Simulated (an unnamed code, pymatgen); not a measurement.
# Indexing a powder pattern

The list is the powder pattern of one crystalline phase, taken with neutrons of λ = 1.909 Å. Its formula is Nb2TlSe4. Its calculated density is 6.82 g/cm³.

The pattern is calculated, not measured: kinematic powder neutron diffraction, constant wavelength, bound coherent scattering lengths of natural elements, Lorentz factor 1/(sin² θ cos θ), nuclear scattering alone (pymatgen; isotropic B of 0.48 Å² (Tl), 0.59 Å² (Nb) and 0.61 Å² (Se)). In this Laue class inequivalent planes fall at the same angle; a line is named by one strong member, which may differ between radiations. Listed are lines of intensity 0.5 or more between 5° and 70°.

| 2θ (°) | I |
| --- | --- |
| 13.494 | 25.2 |
| 20.300 | 9.4 |
| 34.161 | 18.0 |
| 36.751 | 61.9 |
| 37.407 | 20.9 |
| 39.318 | 12.5 |
| 41.275 | 2.2 |
| 42.342 | 37.0 |
| 46.305 | 100.0 |
| 48.560 | 3.8 |
| 51.045 | 41.9 |
| 56.441 | 68.5 |
| 62.414 | 8.0 |
| 63.833 | 7.7 |
| 66.188 | 81.4 |
| 67.906 | 7.2 |
| 68.927 | 3.5 |

Find the lattice, the cell and the symmetry.

A cell with hexagonal axes accounts for every line: 1/d² = 4(h² + hk + k²)/(3a²) + l²/c². Least squares over the listed lines gives 4/(3a²) = 0.109078 and 1/c² = 0.003788 Å⁻².

```
2θ (°)  1/d² obs  hkl  1/d² calc
13.494   0.01515  002    0.01515
20.300   0.03409  003    0.03409
34.161   0.09469  005    0.09469
36.751   0.10908  100    0.10908
37.407   0.11287  101    0.11287
39.318   0.12423  102    0.12423
41.275   0.13635  006    0.13635
42.342   0.14316  103    0.14317
46.305   0.16968  104    0.16968
48.560   0.18559  007    0.18559
51.045   0.20377  015    0.20377
56.441   0.24543  106    0.24543
62.414   0.29466  017    0.29467
63.833   0.30679  009    0.30679
66.188   0.32723  110    0.32723
67.906   0.34238  112    0.34238
68.927   0.35148  108    0.35148
```

Cell: a = 3.4962 Å, c = 16.2489 Å; volume 172.0 Å³.

In the true structure no condition holds for general hkl: the lattice is primitive. The space group sets no further condition on zones or rows. Absences alone leave P3, P-3, P312, P321, P3m1, P31m, P-31m, P-3m1, P6, P-6, P6/m, P622, P6mm, P-6m2, P-62m and P6/mmm; intensities must choose among them.

Z = ρV/(1.6605 M) = 6.82 × 172.0/(1.6605 × 706.04) = 1.00, so Z = 1.

The structure behind the pattern is Nb₂TlSe₄ in P3m1 (no. 156):

| site | atom | x | y | z |
| --- | --- | --- | --- | --- |
| 1a | Tl | 0 | 0 | 0.0153 |
| 1c | Nb | 2/3 | 1/3 | 0.7173 |
| 1a | Nb | 0 | 0 | 0.2938 |
| 1a | Se | 0 | 0 | 0.8200 |
| 1c | Se | 2/3 | 1/3 | 0.1907 |
| 1c | Se | 2/3 | 1/3 | 0.3957 |
| 1a | Se | 0 | 0 | 0.6157 |

The structure is made up (other elements in a known structure type) and was relaxed with DFT (PBE) in that symmetry; it need not be stable.

What the underlying runs cost (Nb2TlSe4), all on 4 threads of Arm Neoverse V2, shared host:

| program | run | level | atoms | k-mesh | cutoff | wall time |
| --- | --- | --- | --- | --- | --- | --- |
| pymatgen | neutron powder pattern | – | – | – | – | 1.3 s |
| unnamed code | cell relaxation | PBE | 7 | 9×9×2 | 420 eV | 69 s |

[Logs are printed without paths, hosts, clocks, repeated set-up lines and the standing remarks that a program may print on its own settings, such as how far it seeks lower states.]

[A formula made up here can match a known compound.]
